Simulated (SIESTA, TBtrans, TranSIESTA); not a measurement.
**Green-function transport: 3 layers of MgO(001) between V(100) leads (relaxed at zero bias, lead layers held)**

Aim: how much does the transmission of 3 layers of MgO(001) between V(100) leads (relaxed at zero bias, lead layers held) hang on the level of theory, and what does each level cost? The current runs along the third cell vector; the first and last atoms are layers of the leads.

Method: PBE, numerical atomic orbitals (DZP), PseudoDojo norm-conserving files converted to PSML; other levels are named step by step, in the first sound run; inputs show where later runs differ, in SIESTA 5.4.2, TranSIESTA 5.4.2 and TBtrans 5.4.2.

**1. The structure**

The cell holds 23 atoms: 17 V, 3 O and 3 Mg. Cell: a = 2.990 Å, b = 2.990 Å, c = 32.460 Å, α = 90.0°, β = 90.0°, γ = 90.0°. Regions: left electrode layer, 6 atoms (6 V); scattering region, 11 atoms (5 V, 3 O and 3 Mg); right electrode layer, 6 atoms (6 V). The structure's axis is c.

**2. Relaxation with the leads held**

The cell was put together by a script, and a conductance hangs on how the channel binds, so the channel relaxes first, in a cell of fixed length. The input lists the atoms that are held; the electrode layers are among them, since they must match the electrode run.

File RELAX.fdf:

```
SystemLabel RELAX
NumberOfAtoms 23
NumberOfSpecies 3
%block ChemicalSpeciesLabel
  1 23 V
  2 8 O
  3 12 Mg
%endblock ChemicalSpeciesLabel
LatticeConstant 1.0 Ang
%block LatticeVectors
  2.990000 0.000000 0.000000
  0.000000 2.990000 0.000000
  0.000000 0.000000 32.460000
%endblock LatticeVectors
AtomicCoordinatesFormat Ang
%block AtomicCoordinatesAndAtomicSpecies
  0.000000 0.000000 0.747500 1
  1.495000 1.495000 2.242500 1
  0.000000 0.000000 3.737500 1
  1.495000 1.495000 5.232500 1
  0.000000 0.000000 6.727500 1
  1.495000 1.495000 8.222500 1
  0.000000 0.000000 9.717500 1
  1.495000 1.495000 11.212500 1
  1.495000 1.495000 13.362500 2
  0.000000 0.000000 13.362500 3
  0.000000 0.000000 15.482500 2
  1.495000 1.495000 15.482500 3
  1.495000 1.495000 17.602500 2
  0.000000 0.000000 17.602500 3
  1.495000 1.495000 19.752500 1
  0.000000 0.000000 21.247500 1
  1.495000 1.495000 22.742500 1
  0.000000 0.000000 24.237500 1
  1.495000 1.495000 25.732500 1
  0.000000 0.000000 27.227500 1
  1.495000 1.495000 28.722500 1
  0.000000 0.000000 30.217500 1
  1.495000 1.495000 31.712500 1
%endblock AtomicCoordinatesAndAtomicSpecies
XC.Functional GGA
XC.Authors PBE
PAO.BasisSize DZP
PAO.EnergyShift 0.01 Ry
PAO.SplitNorm 0.15
Mesh.Cutoff 250 Ry
ElectronicTemperature 800 K
Spin non-polarized
MaxSCFIterations 70
SCF.MustConverge true
SCF.DM.Tolerance 0.001
SCF.H.Tolerance 0.01 eV
SCF.Mixer.Method Pulay
SCF.Mixer.Weight 0.05
SCF.Mixer.History 10
WriteMullikenPop 1
%block kgrid.MonkhorstPack
  6 0 0 0.0
  0 6 0 0.0
  0 0 2 0.0
%endblock kgrid.MonkhorstPack
Diag.ParallelOverK true
MD.TypeOfRun Broyden
MD.Steps 16
MD.MaxForceTol 0.08 eV/Ang
MD.MaxDispl 0.15 Ang
Geometry.Must.Converge false
WriteForces true
WriteMDXmol true
%block Geometry.Constraints
  atom [1 -- 6]
  atom [18 -- 23]
%endblock Geometry.Constraints
```

On the command line:

```sh
> OMP_NUM_THREADS=1 mpirun -n 4 siesta RELAX.fdf > relax.out
```

What it wrote:

```text
[set-up: chosen lines alone; mixer, timer, moment and ruler lines and repeats of a warning are left out throughout]
                           *  WELCOME TO SIESTA  *
reinit: Reading from file RELAX.fdf
reinit: System Label: RELAX
Semicore shell(s) with  8 electrons included in the valence for V
Semicore shell(s) with  8 electrons included in the valence for Mg
%block PAO.Basis                 # Define Basis set
# WARNING: This information might be incomplete!
V                     5                    # Species label, number of l-shells
 n=3   0   1                         # n, l, Nzeta
   2.705
   1.000
 n=4   0   2                         # n, l, Nzeta
   7.341      5.463
   1.000      1.000
 n=3   1   1                         # n, l, Nzeta
   3.021
   1.000
 n=4   1   1                         # n, l, Nzeta
   7.341
   1.000
 n=3   2   2                         # n, l, Nzeta
   4.839      3.154
   1.000      1.000
O                     2                    # Species label, number of l-shells
 n=2   0   2                         # n, l, Nzeta
   3.532      2.299
   1.000      1.000
 n=2   1   2 P   1                   # n, l, Nzeta, Polarization, NzetaPol
   4.300      2.782
   1.000      1.000
Mg                    4                    # Species label, number of l-shells
 n=2   0   1                         # n, l, Nzeta
   2.332
   1.000
 n=3   0   2                         # n, l, Nzeta
   7.124      5.248
   1.000      1.000
 n=2   1   1                         # n, l, Nzeta
   2.593
   1.000
 n=3   1   1                         # n, l, Nzeta
   7.124
   1.000
%endblock PAO.Basis
siesta: System type = bulk
initatomlists: Number of atoms, orbitals, and projectors:     23   389   369
redata: Spin configuration                          = none
redata: Mesh Cutoff                                 =   250.0000 Ry
redata: Max. number of SCF Iter                     =       70
Total number of electrons:   269.000000
siesta: k-grid: Number of k-points = 46
  [ 1 -- 6 ]
  [ 18 -- 23 ]
                        Begin Broyden opt. move =      0
Attempting to read DM from file... Failed...
InitMesh: MESH = 30 x 30 x 320 = 288000
InitMesh: Mesh cutoff (required, used) =   250.000   268.599 Ry
[...]
iscf     Eharris(eV)        E_KS(eV)     FreeEng(eV)     dDmax    Ef(eV) dHmax(eV)
   scf:    1   -39411.180799   -40081.297471   -40081.622788  1.339484 -5.103727110.731704
   scf:    2    57797.333972    -9197.333932    -9197.656953  2.129820 -3.829264**********
   scf:    3   -36062.250528   -40117.290621   -40117.645226  2.039681 -4.871895117.338416
   scf:    4   -40294.238622   -40295.021595   -40295.403560  0.317769 -5.020559 32.406137
   scf:    5   -40311.315370   -40312.794138   -40313.213709  0.116605 -5.059565 17.037753
   scf:    6   -40310.150736   -40314.254425   -40314.677975  0.027315 -5.067097 14.385202
   scf:    7   -40307.238413   -40314.792641   -40315.277669  0.086970 -5.233515 23.855924
   scf:    8   -40110.986062   -40270.622595   -40271.033276  0.312457 -5.679325 58.402171
   scf:    9   -40309.879501   -40330.332429   -40330.808648  0.268764 -5.708783 12.314282
   scf:   10   -39866.618834   -40168.656186   -40169.218621  0.395054 -5.762688 91.338888
   scf:   11   -40283.688475   -40330.406335   -40330.850925  0.463364 -5.776166 14.243758
   scf:   12   -40317.896560   -40324.959790   -40325.389440  0.046624 -5.778944 22.179462
[... 195 or more further cycles, with the geometry moves between them ...]
   scf:    7   -40304.169526   -40299.206641   -40299.657250  0.023537 -5.871439 52.238991
   scf:    8   -40279.840501   -40289.989715   -40290.453423  0.040495 -5.859530 58.480024
   scf:    9   -40341.826121   -40320.318237   -40320.761660  0.048363 -5.871861 31.968928
   scf:   10   -40327.936032   -40324.305298   -40324.745933  0.006212 -5.871523 26.857634
   scf:   11   -40326.657957   -40325.505567   -40325.946276  0.003321 -5.867233 25.069359
   scf:   12   -40335.547678   -40331.509960   -40331.946058  0.014030 -5.854650 12.765312
   scf:   13   -40333.819627   -40333.654273   -40334.083414  0.022724 -5.849588  0.582044
   scf:   14   -40333.659931   -40333.658396   -40334.087129  0.002250 -5.849302  0.124291
   scf:   15   -40333.657991   -40333.658553   -40334.087083  0.001264 -5.848968  0.162751
   scf:   16   -40333.658730   -40333.658658   -40334.087168  0.000496 -5.848345  0.134623
   scf:   17   -40333.658768   -40333.658793   -40334.087387  0.000498 -5.847914  0.021489
   scf:   18   -40333.658792   -40333.658795   -40334.087394  0.000091 -5.847783  0.005522
SCF Convergence by DM+H criterion
max |DM_out - DM_in|         :     0.0000913368
max |H_out - H_in|      (eV) :     0.0055219876
SCF cycle converged after 18 iterations
[...]
siesta: E_KS(eV) =           -40333.6588
[...]
Max    0.067495    constrained
[...]
outcoor: Relaxed atomic coordinates (Ang):
[...]
siesta: Final energy (eV):
siesta:  Band Struct. =   -9172.645159
siesta:       Kinetic =   17808.843663
siesta:       Hartree =   10972.914489
siesta:         Edftu =       0.000000
siesta:       Eso     =       0.000000
siesta:    Ext. field =       0.000000
siesta:         Exch. =   -5906.597940
siesta:         Corr. =    -385.681567
siesta:     Bulk bias =       0.000000
siesta:   Exch.-corr. =   -6292.279507
siesta:  Ion-electron =  -42349.965309
siesta:       Ion-ion =  -20473.172132
siesta:       Ekinion =       0.000000
siesta: D3 dispersion =       0.000000
siesta:         Total =  -40333.658795
siesta:         Fermi =      -5.847783
siesta: Atomic forces (eV/Ang):
siesta:      1   -0.000000    0.000000    0.019755
siesta:      2    0.000000   -0.000000   -0.033970
siesta:      3   -0.000000    0.000000    0.011291
siesta:      4    0.000000    0.000000    0.168332
siesta:      5    0.000000   -0.000000   -0.188683
siesta:      6   -0.000000    0.000000    0.287774
siesta:      7    0.000000   -0.000000   -0.026689
siesta:      8   -0.000001   -0.000000   -0.042290
siesta:      9   -0.000001    0.000000   -0.012692
siesta:     10    0.000001   -0.000002    0.067495
siesta:     11   -0.000000   -0.000000   -0.018496
siesta:     12    0.000001    0.000001   -0.017750
siesta:     13   -0.000000    0.000000   -0.025315
siesta:     14   -0.000000   -0.000001   -0.001441
siesta:     15    0.000000    0.000000    0.021989
siesta:     16   -0.000000   -0.000000    0.007042
siesta:     17    0.000000    0.000000    0.007975
siesta:     18    0.000000    0.000000    0.043937
siesta:     19   -0.000000    0.000000   -0.177147
siesta:     20    0.000000   -0.000000   -0.024891
siesta:     21   -0.000000    0.000000    0.017153
siesta:     22    0.000000   -0.000000   -0.015948
siesta:     23   -0.000000   -0.000000    0.001212
siesta: ----------------------------------------
siesta:    Tot    0.000001   -0.000002    0.068642
[...]
WARNING: BASIS_ENTHALPY and BASIS_HARRIS_ENTHALPY files are deprecated. They will be removed in future releases.
[...]
Mulliken Atomic Populations:
Atom #   charge [q] valence [e]  Species
     1    -0.000704   13.000704  V
     2     0.001048   12.998952  V
     3    -0.000924   13.000924  V
     4     0.001000   12.999000  V
     5     0.002969   12.997031  V
     6     0.006365   12.993635  V
     7    -0.029574   13.029574  V
     8     0.194614   12.805386  V
     9    -0.822020    6.822020  O
    10     0.654411    9.345589  Mg
    11    -0.887896    6.887896  O
    12     0.869985    9.130015  Mg
    13    -0.831160    6.831160  O
    14     0.662348    9.337652  Mg
    15     0.198456   12.801544  V
    16    -0.029983   13.029983  V
    17     0.006553   12.993447  V
    18     0.004512   12.995488  V
    19     0.001625   12.998375  V
    20    -0.002822   13.002822  V
    21     0.001428   12.998572  V
    22    -0.000090   13.000090  V
    23    -0.000143   13.000143  V
--------------------
 Total    -0.000000
[...]
Job completed
Job completed
```

It took 15 min on 4 MPI ranks of Arm Neoverse V1, shared host; peak memory 1.1 GiB.

The steps of the relaxation:

| step | energy less that of the first step (eV) |
| --- | --- |
| 1 | 0.0000 |
| 2 | -0.1131 |
| 3 | -0.2590 |
| 4 | -0.2884 |
| 5 | -0.3000 |
| 6 | -0.3099 |
| 7 | -0.3139 |
| 8 | -0.3101 |
| 9 | -0.3136 |

The atoms that moved most (Å):

| atom | dx | dy | dz | length |
| --- | --- | --- | --- | --- |
| V8 | 0.000 | 0.000 | -0.123 | 0.123 |
| V15 | 0.000 | 0.000 | 0.108 | 0.108 |
| V16 | 0.000 | 0.000 | -0.088 | 0.088 |
| Mg10 | 0.000 | 0.000 | -0.081 | 0.081 |
| V7 | 0.000 | 0.000 | 0.073 | 0.073 |
| Mg14 | 0.000 | 0.000 | 0.069 | 0.069 |
| O13 | 0.000 | 0.000 | 0.046 | 0.046 |
| O9 | 0.000 | 0.000 | -0.042 | 0.042 |

The relaxed structure:

```xyz
23
Lattice="2.9900 0.0000 0.0000 0.0000 2.9900 0.0000 0.0000 0.0000 32.4600" Properties=species:S:1:pos:R:3 pbc="T T T"
V     0.0000    0.0000    0.7475
V     1.4950    1.4950    2.2425
V     0.0000    0.0000    3.7375
V     1.4950    1.4950    5.2325
V     0.0000    0.0000    6.7275
V     1.4950    1.4950    8.2225
V     0.0000    0.0000    9.7905
V     1.4950    1.4950   11.0895
O     1.4950    1.4950   13.3204
Mg    0.0000    0.0000   13.2820
O     0.0000    0.0000   15.4933
Mg    1.4950    1.4950   15.4951
O     1.4950    1.4950   17.6485
Mg    0.0000    0.0000   17.6715
V     1.4950    1.4950   19.8607
V     0.0000    0.0000   21.1591
V     1.4950    1.4950   22.7035
V     0.0000    0.0000   24.2375
V     1.4950    1.4950   25.7325
V     0.0000    0.0000   27.2275
V     1.4950    1.4950   28.7225
V     0.0000    0.0000   30.2175
V     1.4950    1.4950   31.7125
```

This step gave:

```
free energy                            : -40334.0874 eV
Fermi energy                           : -5.848 eV
orbitals                               : 389
largest force component on a free atom : 0.06749 eV/Å
geometry steps                         : 10
```

The path lists 9 of the run's 10 geometries; the energy of the last one is missing from the table. From the first geometry to the last the energy changes by -0.316 eV.

**3. One principal layer of the lead**

This step: PBE, numerical atomic orbitals (DZP), PseudoDojo norm-conserving files converted to PSML; periodic bulk run (SIESTA 5.4.2).

System of this step: principal layer of the lead. Symmetry: Im-3m, No. 229, cubic system. The conventional cell has a = 2.990 Å, b = 2.990 Å, c = 2.990 Å, α = 90.00°, β = 90.00°, γ = 90.00°. Nearest to V lie 8 V at 2.59 Å.

First the electrode alone: a periodic run of one principal layer, saved for the self-energies. Its Fermi level is the reference for all that follows.

File ELEC.fdf:

```
SystemLabel ELEC
NumberOfAtoms 6
NumberOfSpecies 3
%block ChemicalSpeciesLabel
  1 23 V
  2 8 O
  3 12 Mg
%endblock ChemicalSpeciesLabel
LatticeConstant 1.0 Ang
%block LatticeVectors
  2.990000 0.000000 0.000000
  0.000000 2.990000 0.000000
  0.000000 0.000000 8.970000
%endblock LatticeVectors
AtomicCoordinatesFormat Ang
%block AtomicCoordinatesAndAtomicSpecies
  0.000000 0.000000 0.747500 1
  1.495000 1.495000 2.242500 1
  0.000000 0.000000 3.737500 1
  1.495000 1.495000 5.232500 1
  0.000000 0.000000 6.727500 1
  1.495000 1.495000 8.222500 1
%endblock AtomicCoordinatesAndAtomicSpecies
XC.Functional GGA
XC.Authors PBE
PAO.BasisSize DZP
PAO.EnergyShift 0.01 Ry
PAO.SplitNorm 0.15
Mesh.Cutoff 300 Ry
ElectronicTemperature 300 K
Spin non-polarized
MaxSCFIterations 200
SCF.MustConverge true
SCF.DM.Tolerance 0.0001
SCF.H.Tolerance 0.001 eV
SCF.Mixer.Method Pulay
SCF.Mixer.Weight 0.05
SCF.Mixer.History 10
WriteMullikenPop 1
%block kgrid.MonkhorstPack
  10 0 0 0.0
  0 10 0 0.0
  0 0 12 0.0
%endblock kgrid.MonkhorstPack
Diag.ParallelOverK true
TS.HS.Save true
TS.DE.Save true
```

On the command line:

```sh
> OMP_NUM_THREADS=1 mpirun -n 4 siesta ELEC.fdf > dzp.lead.out
```

What it wrote:

```text
[set-up: chosen lines alone; mixer, timer, moment and ruler lines and repeats of a warning are left out throughout]
                           *  WELCOME TO SIESTA  *
reinit: Reading from file ELEC.fdf
reinit: System Label: ELEC
Semicore shell(s) with  8 electrons included in the valence for V
Semicore shell(s) with  8 electrons included in the valence for Mg
%block PAO.Basis                 # Define Basis set
# WARNING: This information might be incomplete!
V                     5                    # Species label, number of l-shells
 n=3   0   1                         # n, l, Nzeta
   2.705
   1.000
 n=4   0   2                         # n, l, Nzeta
   7.341      5.463
   1.000      1.000
 n=3   1   1                         # n, l, Nzeta
   3.021
   1.000
 n=4   1   1                         # n, l, Nzeta
   7.341
   1.000
 n=3   2   2                         # n, l, Nzeta
   4.839      3.154
   1.000      1.000
O                     2                    # Species label, number of l-shells
 n=2   0   2                         # n, l, Nzeta
   3.532      2.299
   1.000      1.000
 n=2   1   2 P   1                   # n, l, Nzeta, Polarization, NzetaPol
   4.300      2.782
   1.000      1.000
Mg                    4                    # Species label, number of l-shells
 n=2   0   1                         # n, l, Nzeta
   2.332
   1.000
 n=3   0   2                         # n, l, Nzeta
   7.124      5.248
   1.000      1.000
 n=2   1   1                         # n, l, Nzeta
   2.593
   1.000
 n=3   1   1                         # n, l, Nzeta
   7.124
   1.000
%endblock PAO.Basis
siesta: System type = bulk
initatomlists: Number of atoms, orbitals, and projectors:      6   114   108
redata: Spin configuration                          = none
redata: Mesh Cutoff                                 =   300.0000 Ry
redata: Max. number of SCF Iter                     =      200
Total number of electrons:    78.000000
siesta: k-grid: Number of k-points = 660
Attempting to read DM from file... Failed...
InitMesh: MESH = 32 x 32 x 96 = 98304
InitMesh: Mesh cutoff (required, used) =   300.000   316.563 Ry
[...]
iscf     Eharris(eV)        E_KS(eV)     FreeEng(eV)     dDmax    Ef(eV) dHmax(eV)
   scf:    1   -11959.954222   -12036.269662   -12036.288496  1.303926 -5.269869  7.594590
   scf:    2   -12040.574528   -12038.461755   -12038.480502  0.026254 -5.426381  6.708131
   scf:    3   -12049.135493   -12046.202257   -12046.229291  0.187961 -6.685976  0.128820
   scf:    4   -12046.207005   -12046.207842   -12046.234335  0.006885 -6.641544  0.111483
   scf:    5   -12046.210424   -12046.209485   -12046.236016  0.011800 -6.669120  0.005116
   scf:    6   -12046.209677   -12046.209600   -12046.236062  0.001304 -6.667695  0.010356
   scf:    7   -12046.209608   -12046.209605   -12046.236071  0.000466 -6.670998  0.002498
   scf:    8   -12046.209602   -12046.209603   -12046.236072  0.000039 -6.671396  0.001246
   scf:    9   -12046.209603   -12046.209603   -12046.236072  0.000005 -6.671455  0.001036
mix: Pulay -- inversion failed, > SVD [rank/size] 4 / 8
   scf:   10   -12046.209603   -12046.209603   -12046.236072  0.000049 -6.671114  0.001761
   scf:   11   -12046.209603   -12046.209603   -12046.236072  0.000008 -6.671075  0.001820
   scf:   12   -12046.209600   -12046.209601   -12046.236072  0.000051 -6.671513  0.000526
SCF Convergence by DM+H criterion
max |DM_out - DM_in|         :     0.0000507764
max |H_out - H_in|      (eV) :     0.0005260529
SCF cycle converged after 12 iterations
[...]
siesta: E_KS(eV) =           -12046.2096
[...]
Max    0.000000    constrained
[...]
siesta: Final energy (eV):
siesta:  Band Struct. =   -2677.860837
siesta:       Kinetic =    4985.191040
siesta:       Hartree =    2337.886628
siesta:         Edftu =       0.000000
siesta:       Eso     =       0.000000
siesta:    Ext. field =       0.000000
siesta:         Exch. =   -1753.594513
siesta:         Corr. =    -116.062084
siesta:     Bulk bias =       0.000000
siesta:   Exch.-corr. =   -1869.656597
siesta:  Ion-electron =  -10451.710813
siesta:       Ion-ion =   -7047.919859
siesta:       Ekinion =       0.000000
siesta: D3 dispersion =       0.000000
siesta:         Total =  -12046.209601
siesta:         Fermi =      -6.671513
[...]
WARNING: BASIS_ENTHALPY and BASIS_HARRIS_ENTHALPY files are deprecated. They will be removed in future releases.
[...]
Mulliken Atomic Populations:
Atom #   charge [q] valence [e]  Species
     1    -0.000000   13.000000  V
     2     0.000000   13.000000  V
     3     0.000000   13.000000  V
     4    -0.000000   13.000000  V
     5    -0.000000   13.000000  V
     6     0.000000   13.000000  V
--------------------
 Total    -0.000000
[...]
Job completed
Job completed
```

It took 35 s on 4 MPI ranks; peak memory 0.78 GiB.

Numbers from this step:

* free energy: -12046.2361 eV
* Fermi energy: -6.672 eV
* orbitals: 114
* largest coupling past the next principal layer: 0 eV

SIESTA lists orbital radii in bohr. The longest on the lead's atoms, 7.34 bohr, is 3.88 Å, so two such orbitals overlap up to 7.77 Å; the nearest atoms of layers two apart are 10.68 Å apart. The projectors of the pseudopotentials let the Hamiltonian reach a little farther than the overlap.

A principal layer may touch only the next one. The stored Hamiltonian has no element past the next layer.

(Part 1 of 4 ends here.)

[Logs are printed without paths, hosts, clocks, repeated set-up lines and the standing remarks that a program may print on its own settings, such as how far it seeks lower states.]

[Hosts, paths, dates, database ids (printed as entryN), source tags and the programs' standing remarks are cut or masked in the printed files.]

[The hand estimate by Mott's formula is printed only where it lies within 25 % of the full integral.]
